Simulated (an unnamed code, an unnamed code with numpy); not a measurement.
# Ba2TeSe (invented, alpha-NaFeO2 type): doping and the phonons, part 2 of 2

Does heavy doping soften Ba2TeSe (invented, alpha-NaFeO2 type)? The cell was relaxed beforehand at this level; its volume lies 6.3 % under that of the starting entry.

unnamed code; DFT PBEsol, scalar-relativistic, plane waves, PAW.

So far. Step 2 (Tight relaxation): Little changed from the start: no atom moved by 0.005 Å and no cell edge by 0.1 %. The relaxed cell has a = 4.761, c = 23.423 Å (conventional setting).

### 7. Self-consistent run, charge -0.04 e/cell

The input, input.yaml:

```yaml
crystal:
  lattice:
    - [2.380487757, 1.3743750837, 7.8076959393]
    - [-2.380487757, 1.3743750837, 7.8076959393]
    - [0.0, -2.7487506582, 7.8076958529]
  atoms:
    - { symbol: Se, position: [1.0, 0.0, 0.0] }
    - { symbol: Te, position: [0.5, 0.5, 0.5] }
    - { symbol: Ba, position: [0.2549509697, 0.2549509697, 0.2549509697] }
    - { symbol: Ba, position: [0.7450490303, 0.7450490303, 0.7450490303] }
total_charge: -0.04
kpoints:
  mp_grid: { grid: [9, 9, 9] }
hamiltonian:
  xc: pbesol
scf:
  occupations: { method: fermi_dirac, width: 0.05 }
  n_extra_bands: 10
output:
  forces: true
  stress: true
  eigenvalues: true
  populations: true
```

On the command line:

```bash
$ dft run input.yaml --threads 4 --pin off --max-ram 8192MiB --backend cpu --events-out ev --progress --plain --runs-dir out
```

Numbers of over 12 decimals in the logs are rounded to 6 here.

What it wrote:

```text
[...]
Crystal: 4 atoms, lattice volume = 153.266 Å³
Basis set: ecut = 420 eV, 2961 PW (Γ), FFT grids on a1−a3, a2−a3, a3, exchange–correlation on 64×64×120 points (8 copies of the dense FFT grid, shifted against one another)
Bands: 37, of which v1, the nominal top of the filled ones, is band 26 counted from 1 (25 counted from 0)
Symmetry: 12 space group operations
[...]
k-point 2: bands = [... 22 lower, 5.4548, 5.7501, 6.1722, 6.3843, 9.3937, 10.1931, 10.5233, 10.6525, ... 7 higher]
  k-point 84: bands = [... 22 lower, 5.5303, 5.8403, 6.2390, 6.3039, 9.4760, 9.9264, 10.3933, 10.6168, ... 7 higher]
--- Löwdin populations: 4 sites ---
  site symbol       q [e]
     0     Se     17.2960
     1     Te     17.2456
     2     Ba      8.4339
     3     Ba      8.4339
  spilling = 0.012117 (of n_electrons = 52.040000)
[key lines of the parts left out:]
SCF converged after 9 iterations
Free energy (F): -24058.296574 eV
Fermi energy:    8.322245 eV
P = ⅓ Tr σ = -0.2357 GPa (-2.357 kbar)
```

The job ended after 8.2 s (4 threads of Arm Neoverse V2, shared host; peak memory 0.72 GiB).

### 8. Phonons, charge -0.04 e/cell

input.yaml: that of step 7 with these lines changed.

```diff
@@ -19,5 +19,4 @@
 output:
-  forces: true
-  stress: true
   eigenvalues: true
-  populations: true
+phonons:
+  method: dfpt
```

What it wrote:

```text
[...]
Crystal: 4 atoms, lattice volume = 153.266 Å³
Basis set: ecut = 420 eV, 2961 PW (Γ), exchange–correlation on 120×120×120 points (8 copies of the dense FFT grid, shifted against one another)
Bands: 37, of which v1, the nominal top of the filled ones, is band 26 counted from 1 (25 counted from 0)
Symmetry: 12 space group operations
k-points: 205 of 729 (irreducible under 2 space group operations, time reversal used)
[...]
k-point 1: bands = [... 22 lower, 5.3953, 6.1979, 6.4441, 6.5816, 9.6428, 9.7575, 10.0291, 10.0849, ... 7 higher]
  k-point 2: bands = [... 22 lower, 5.4549, 5.7501, 6.1723, 6.3843, 9.3937, 10.1931, 10.5234, 10.6525, ... 7 higher]
  k-point 204: bands = [... 22 lower, 5.5304, 5.8403, 6.2390, 6.3039, 9.4760, 9.9264, 10.3933, 10.6169, ... 7 higher]
[...]
ASR residual: 2.923e-5 → 0.000e0 eV/Å²; symmetrization residual: 2.275e-5 eV/Å²
  ASR residual per site (eV/Å²): 7.39e-6 2.92e-5 2.66e-5 2.66e-5
[...]
[key lines of the parts left out:]
SCF converged after 12 iterations
Free energy (F): -24058.296574 eV
Fermi energy:    8.322266 eV
```

It took 4.2 min on 4 threads; peak memory 4 GiB; 16 min of CPU time.

### 9. Self-consistent run, charge 0 e/cell

input.yaml: that of step 8 with these lines changed.

```diff
@@ -10,3 +10,2 @@
     - { symbol: Ba, position: [0.7450490303, 0.7450490303, 0.7450490303] }
-total_charge: -0.04
 kpoints:
@@ -19,4 +18,5 @@
 output:
+  forces: true
+  stress: true
   eigenvalues: true
-phonons:
-  method: dfpt
+  populations: true
```

What it wrote:

```text
[...]
Crystal: 4 atoms, lattice volume = 153.266 Å³
Basis set: ecut = 420 eV, 2961 PW (Γ), FFT grids on a1−a3, a2−a3, a3, exchange–correlation on 64×64×120 points (8 copies of the dense FFT grid, shifted against one another)
Bands: 36, of which v1, the nominal top of the filled ones, is band 26 counted from 1 (25 counted from 0)
Symmetry: 12 space group operations
[...]
k-point 2: bands = [... 22 lower, 5.4630, 5.7611, 6.1821, 6.3949, 9.4041, 10.2048, 10.5335, 10.6606, ... 6 higher]
  k-point 84: bands = [... 22 lower, 5.5383, 5.8495, 6.2499, 6.3147, 9.4867, 9.9375, 10.4013, 10.6268, ... 6 higher]
--- Löwdin populations: 4 sites ---
  site symbol       q [e]
     0     Se     17.2960
     1     Te     17.2452
     2     Ba      8.4337
     3     Ba      8.4337
  spilling = 0.011371 (of n_electrons = 52.000000)
[key lines of the parts left out:]
SCF converged after 7 iterations
Free energy (F): -24058.625993 eV
Fermi energy:    7.453105 eV
P = ⅓ Tr σ = -0.0018 GPa (-0.018 kbar)
```

It took 6.8 s on 4 threads; peak memory 0.71 GiB.

At this level the gap is 1.55 eV on the k-mesh of the self-consistent run, which can miss the band edges.

### 10. Phonons, charge 0 e/cell

input.yaml: that of step 9 with these lines changed.

```diff
@@ -18,5 +18,4 @@
 output:
-  forces: true
-  stress: true
   eigenvalues: true
-  populations: true
+phonons:
+  method: dfpt
```

What it wrote:

```text
[...]
Crystal: 4 atoms, lattice volume = 153.266 Å³
Basis set: ecut = 420 eV, 2961 PW (Γ), exchange–correlation on 120×120×120 points (8 copies of the dense FFT grid, shifted against one another)
Bands: 36, of which v1, the nominal top of the filled ones, is band 26 counted from 1 (25 counted from 0)
Symmetry: 12 space group operations
k-points: 205 of 729 (irreducible under 2 space group operations, time reversal used)
[...]
k-point 1: bands = [... 22 lower, 5.4037, 6.2086, 6.4540, 6.5921, 9.6523, 9.7704, 10.0377, 10.0946, ... 6 higher]
  k-point 2: bands = [... 22 lower, 5.4630, 5.7611, 6.1821, 6.3949, 9.4041, 10.2048, 10.5335, 10.6606, ... 6 higher]
  k-point 204: bands = [... 22 lower, 5.5383, 5.8495, 6.2499, 6.3147, 9.4867, 9.9375, 10.4013, 10.6268, ... 6 higher]
[...]
ASR residual: 5.182e-5 → 0.000e0 eV/Å²; symmetrization residual: 3.672e-5 eV/Å²
  ASR residual per site (eV/Å²): 4.97e-6 5.18e-5 9.77e-6 9.77e-6
[...]
[key lines of the parts left out:]
SCF converged after 9 iterations
Free energy (F): -24058.625993 eV
Fermi energy:    7.453107 eV
```

It took 4 min on 4 threads; peak memory 4 GiB.

### 11. Ground state, charge 0.04 e/cell

input.yaml: that of step 10 with these lines changed.

```diff
@@ -10,2 +10,3 @@
     - { symbol: Ba, position: [0.7450490303, 0.7450490303, 0.7450490303] }
+total_charge: 0.04
 kpoints:
@@ -18,4 +19,5 @@
 output:
+  forces: true
+  stress: true
   eigenvalues: true
-phonons:
-  method: dfpt
+  populations: true
```

What it wrote:

```text
[...]
Crystal: 4 atoms, lattice volume = 153.266 Å³
Basis set: ecut = 420 eV, 2961 PW (Γ), FFT grids on a1−a3, a2−a3, a3, exchange–correlation on 64×64×120 points (8 copies of the dense FFT grid, shifted against one another)
Bands: 36, of which v1, the nominal top of the filled ones, is band 26 counted from 1 (25 counted from 0)
Symmetry: 12 space group operations
[...]
k-point 2: bands = [... 22 lower, 5.4704, 5.7464, 6.1780, 6.3779, 9.4142, 10.2176, 10.5427, 10.6706, ... 6 higher]
  k-point 84: bands = [... 22 lower, 5.5488, 5.8518, 6.2324, 6.2949, 9.4959, 9.9481, 10.4135, 10.6358, ... 6 higher]
--- Löwdin populations: 4 sites ---
  site symbol       q [e]
     0     Se     17.2878
     1     Te     17.2234
     2     Ba      8.4321
     3     Ba      8.4321
  spilling = 0.011252 (of n_electrons = 51.960000)
[key lines of the parts left out:]
SCF converged after 8 iterations
Free energy (F): -24058.893006 eV
Fermi energy:    6.602661 eV
P = ⅓ Tr σ = 0.1620 GPa (1.620 kbar)
```

Run time: 7.8 s. Hardware: 4 threads; peak memory 0.71 GiB.

### 12. Phonons, charge 0.04 e/cell

input.yaml: that of step 11 with these lines changed.

```diff
@@ -19,5 +19,4 @@
 output:
-  forces: true
-  stress: true
   eigenvalues: true
-  populations: true
+phonons:
+  method: dfpt
```

What it wrote:

```text
[...]
Crystal: 4 atoms, lattice volume = 153.266 Å³
Basis set: ecut = 420 eV, 2961 PW (Γ), exchange–correlation on 120×120×120 points (8 copies of the dense FFT grid, shifted against one another)
Bands: 36, of which v1, the nominal top of the filled ones, is band 26 counted from 1 (25 counted from 0)
Symmetry: 12 space group operations
k-points: 205 of 729 (irreducible under 2 space group operations, time reversal used)
[...]
k-point 1: bands = [... 22 lower, 5.4118, 6.1950, 6.4475, 6.5759, 9.6619, 9.7820, 10.0476, 10.1034, ... 6 higher]
  k-point 2: bands = [... 22 lower, 5.4704, 5.7464, 6.1780, 6.3779, 9.4142, 10.2176, 10.5428, 10.6707, ... 6 higher]
  k-point 204: bands = [... 22 lower, 5.5487, 5.8518, 6.2325, 6.2950, 9.4960, 9.9482, 10.4136, 10.6358, ... 6 higher]
[...]
ASR residual: 9.653e-5 → 0.000e0 eV/Å²; symmetrization residual: 3.081e-5 eV/Å²
  ASR residual per site (eV/Å²): 1.21e-5 9.65e-5 1.56e-5 1.56e-5
[...]
[key lines of the parts left out:]
SCF converged after 12 iterations
Free energy (F): -24058.893006 eV
Fermi energy:    6.602701 eV
```

The job ended after 4.2 min (4 threads; peak memory 4 GiB).

### 13. Self-consistent run, charge 0.16 e/cell

input.yaml: that of step 12 with these lines changed.

```diff
@@ -10,3 +10,3 @@
     - { symbol: Ba, position: [0.7450490303, 0.7450490303, 0.7450490303] }
-total_charge: 0.04
+total_charge: 0.16
 kpoints:
@@ -19,4 +19,5 @@
 output:
+  forces: true
+  stress: true
   eigenvalues: true
-phonons:
-  method: dfpt
+  populations: true
```

What it wrote:

```text
[...]
Crystal: 4 atoms, lattice volume = 153.266 Å³
Basis set: ecut = 420 eV, 2961 PW (Γ), FFT grids on a1−a3, a2−a3, a3, exchange–correlation on 64×64×120 points (8 copies of the dense FFT grid, shifted against one another)
Bands: 36, of which v1, the nominal top of the filled ones, is band 26 counted from 1 (25 counted from 0)
Symmetry: 12 space group operations
[...]
k-point 2: bands = [... 22 lower, 5.4848, 5.7130, 6.1646, 6.3376, 9.4440, 10.2525, 10.5693, 10.6990, ... 6 higher]
  k-point 84: bands = [... 22 lower, 5.5710, 5.8558, 6.1905, 6.2476, 9.5235, 9.9787, 10.4479, 10.6627, ... 6 higher]
--- Löwdin populations: 4 sites ---
  site symbol       q [e]
     0     Se     17.2594
     1     Te     17.1617
     2     Ba      8.4269
     3     Ba      8.4269
  spilling = 0.010903 (of n_electrons = 51.840000)
[key lines of the parts left out:]
SCF converged after 7 iterations
Free energy (F): -24059.674497 eV
Fermi energy:    6.446125 eV
P = ⅓ Tr σ = 0.6575 GPa (6.575 kbar)
```

Wall time 7.4 s (4 threads); peak memory 0.71 GiB; 28 s of CPU time.

Forces of up to 0.11 eV/Å remain, so this geometry is not at rest at this level.

### 14. Phonons, charge 0.16 e/cell

input.yaml: that of step 13 with these lines changed.

```diff
@@ -19,5 +19,4 @@
 output:
-  forces: true
-  stress: true
   eigenvalues: true
-  populations: true
+phonons:
+  method: dfpt
```

What it wrote:

```text
[...]
Crystal: 4 atoms, lattice volume = 153.266 Å³
Basis set: ecut = 420 eV, 2961 PW (Γ), exchange–correlation on 120×120×120 points (8 copies of the dense FFT grid, shifted against one another)
Bands: 36, of which v1, the nominal top of the filled ones, is band 26 counted from 1 (25 counted from 0)
Symmetry: 12 space group operations
k-points: 205 of 729 (irreducible under 2 space group operations, time reversal used)
[...]
k-point 1: bands = [... 22 lower, 5.4285, 6.1610, 6.4286, 6.5367, 9.6904, 9.8138, 10.0762, 10.1289, ... 6 higher]
  k-point 2: bands = [... 22 lower, 5.4848, 5.7130, 6.1646, 6.3376, 9.4441, 10.2526, 10.5693, 10.6991, ... 6 higher]
  k-point 204: bands = [... 22 lower, 5.5710, 5.8558, 6.1905, 6.2476, 9.5235, 9.9788, 10.4479, 10.6627, ... 6 higher]
[...]
ASR residual: 1.292e-4 → 0.000e0 eV/Å²; symmetrization residual: 5.694e-5 eV/Å²
  ASR residual per site (eV/Å²): 1.56e-5 1.29e-4 3.69e-5 3.69e-5
[...]
[key lines of the parts left out:]
SCF converged after 10 iterations
Free energy (F): -24059.674497 eV
Fermi energy:    6.446112 eV
```

The job ended after 4 min (4 threads; peak memory 4 GiB).

### 15. Ground state, charge 0.4 e/cell

input.yaml: that of step 14 with these lines changed.

```diff
@@ -10,3 +10,3 @@
     - { symbol: Ba, position: [0.7450490303, 0.7450490303, 0.7450490303] }
-total_charge: 0.16
+total_charge: 0.4
 kpoints:
@@ -19,4 +19,5 @@
 output:
+  forces: true
+  stress: true
   eigenvalues: true
-phonons:
-  method: dfpt
+  populations: true
```

What it wrote:

```text
[...]
Crystal: 4 atoms, lattice volume = 153.266 Å³
Basis set: ecut = 420 eV, 2961 PW (Γ), FFT grids on a1−a3, a2−a3, a3, exchange–correlation on 64×64×120 points (8 copies of the dense FFT grid, shifted against one another)
Bands: 36, of which v1, the nominal top of the filled ones, is band 26 counted from 1 (25 counted from 0)
Symmetry: 12 space group operations
[...]
k-point 2: bands = [... 22 lower, 5.4933, 5.6695, 6.1376, 6.2783, 9.5018, 10.3152, 10.6203, 10.7529, ... 6 higher]
  k-point 84: bands = [... 22 lower, 5.5907, 5.8547, 6.1292, 6.1779, 9.5773, 10.0359, 10.5113, 10.7157, ... 6 higher]
--- Löwdin populations: 4 sites ---
  site symbol       q [e]
     0     Se     17.1934
     1     Te     17.0461
     2     Ba      8.4161
     3     Ba      8.4161
  spilling = 0.010236 (of n_electrons = 51.600000)
[key lines of the parts left out:]
SCF converged after 8 iterations
Free energy (F): -24061.201477 eV
Fermi energy:    6.293141 eV
P = ⅓ Tr σ = 1.6462 GPa (16.462 kbar)
```

Elapsed: 7.8 s, on 4 threads; peak memory 0.71 GiB.

### 16. Phonons, charge 0.4 e/cell

input.yaml: that of step 15 with these lines changed.

```diff
@@ -19,5 +19,4 @@
 output:
-  forces: true
-  stress: true
   eigenvalues: true
-  populations: true
+phonons:
+  method: dfpt
```

What it wrote:

```text
[...]
Crystal: 4 atoms, lattice volume = 153.266 Å³
Basis set: ecut = 420 eV, 2961 PW (Γ), exchange–correlation on 120×120×120 points (8 copies of the dense FFT grid, shifted against one another)
Bands: 36, of which v1, the nominal top of the filled ones, is band 26 counted from 1 (25 counted from 0)
Symmetry: 12 space group operations
k-points: 205 of 729 (irreducible under 2 space group operations, time reversal used)
[...]
k-point 1: bands = [... 22 lower, 5.4408, 6.1091, 6.3928, 6.4768, 9.7460, 9.8721, 10.1313, 10.1774, ... 6 higher]
  k-point 2: bands = [... 22 lower, 5.4933, 5.6695, 6.1375, 6.2783, 9.5018, 10.3152, 10.6203, 10.7529, ... 6 higher]
  k-point 204: bands = [... 22 lower, 5.5907, 5.8547, 6.1291, 6.1778, 9.5773, 10.0359, 10.5113, 10.7157, ... 6 higher]
[...]
ASR residual: 1.357e-4 → 0.000e0 eV/Å²; symmetrization residual: 1.842e-5 eV/Å²
  ASR residual per site (eV/Å²): 2.78e-5 1.36e-4 2.24e-5 2.24e-5
[...]
[key lines of the parts left out:]
SCF converged after 11 iterations
Free energy (F): -24061.201477 eV
Fermi energy:    6.293119 eV
```

Run time: 4.1 min. Hardware: 4 threads; peak memory 4 GiB.

### 17. The series

This step: DFT PBEsol, scalar-relativistic, plane waves, PAW (unnamed code with numpy post-processing).

At the cell of the ground state; adiabatic phonons, no LO-TO term. Series, by row:

| cell charge x on a uniform background (positive: holes) (e/cell) | carriers (cm^-3) | pressure change (GPa) | gap between the band sets (eV) | Fermi level - valence top (eV) | largest force component (eV/Å) | highest Γ mode (cm⁻¹) | lowest optical Γ mode (cm⁻¹) | lowest mode off Γ (cm⁻¹) |
| --- | --- | --- | --- | --- | --- | --- | --- | --- |
| -0.4 | 2.61e21 | -2.192 | 1.536 | 2.13 | 0.0305 | 118 | 74.2 | - |
| -0.16 | 1.04e21 | -0.908 | 1.542 | 1.862 | 0.0089 | 116.5 | 73 | - |
| -0.04 | 2.61e20 | -0.234 | 1.545 | 1.647 | 0.0014 | 119.3 | 72.3 | - |
| 0 | 0 | 0 | 1.546 | - | 1.00e-4 | 120.1 | 72 | - |
| 0.04 | 2.61e20 | 0.164 | 1.573 | -0.0673 | 0.0326 | 117.9 | 72.3 | - |
| 0.16 | 1.04e21 | 0.659 | 1.644 | -0.1842 | 0.1074 | 113.6 | 73.2 | - |
| 0.4 | 2.61e21 | 1.648 | 1.768 | -0.2755 | 0.204 | 111.7 | 74.8 | - |

The frequency by cell charge x on a uniform background (positive: holes):

| cell charge x on a uniform background (positive: holes) (e/cell) | highest Γ mode (cm⁻¹) | lowest optical Γ mode (cm⁻¹) |
| --- | --- | --- |
| -0.400 | 118 | 74.2 |
| -0.160 | 116 | 73 |
| -0.040 | 119 | 72.3 |
| 0.000 | 120 | 72 |
| 0.040 | 118 | 72.3 |
| 0.160 | 114 | 73.2 |
| 0.400 | 112 | 74.8 |

### 18. Results

```yaml
cell_charge_x_on_a_uniform_background_positive_holes_e_cell_first_and_last: -0.4 and 0.4
pressure_change_gpa_first_and_last: -2.192 and 1.648
gap_between_the_band_sets_ev_first_and_last: 1.536 and 1.768
fermi_level_valence_top_ev_first_and_last: 2.130 and -0.2755
largest_force_component_ev_a_first_and_last: 0.0305 and 0.204
highest_gamma_mode_cm_minus1_first_and_last: 118 and 111.7
lowest_optical_gamma_mode_cm_minus1_first_and_last: 74.2 and 74.8
```

In words: With electrons at 2.6e21 cm⁻³ the highest zone-centre frequency falls by 1.7 %. With holes at 2.6e21 cm⁻³ the highest zone-centre frequency falls by 7.0 %. The highest zone-centre frequency goes from 120 to 112 cm⁻¹ at the last point. Frequencies are ranked by size, not followed by pattern, so where modes cross a single mode can soften far more than these figures show. In the members of the series only the zone centre was solved for the phonons. The ions stay at the places of the neutral crystal. The added charge is neutralised by a uniform background, so no dopant atoms are present, and the pressure of such a cell depends on that convention. Spin–orbit coupling is left out, which can shift and split bands of the heavier elements. The structure was built on a prototype and is not known to exist; its stability against other structures was not tested.

[Launcher and loader lines and one remark on files are left out of these logs.]

[Logs are printed without paths, hosts, clocks, repeated set-up lines and the standing remarks that a program may print on its own settings, such as how far it seeks lower states.]

[Hosts, paths, dates, database ids (printed as entryN), source tags and the programs' standing remarks are cut or masked in the printed files.]
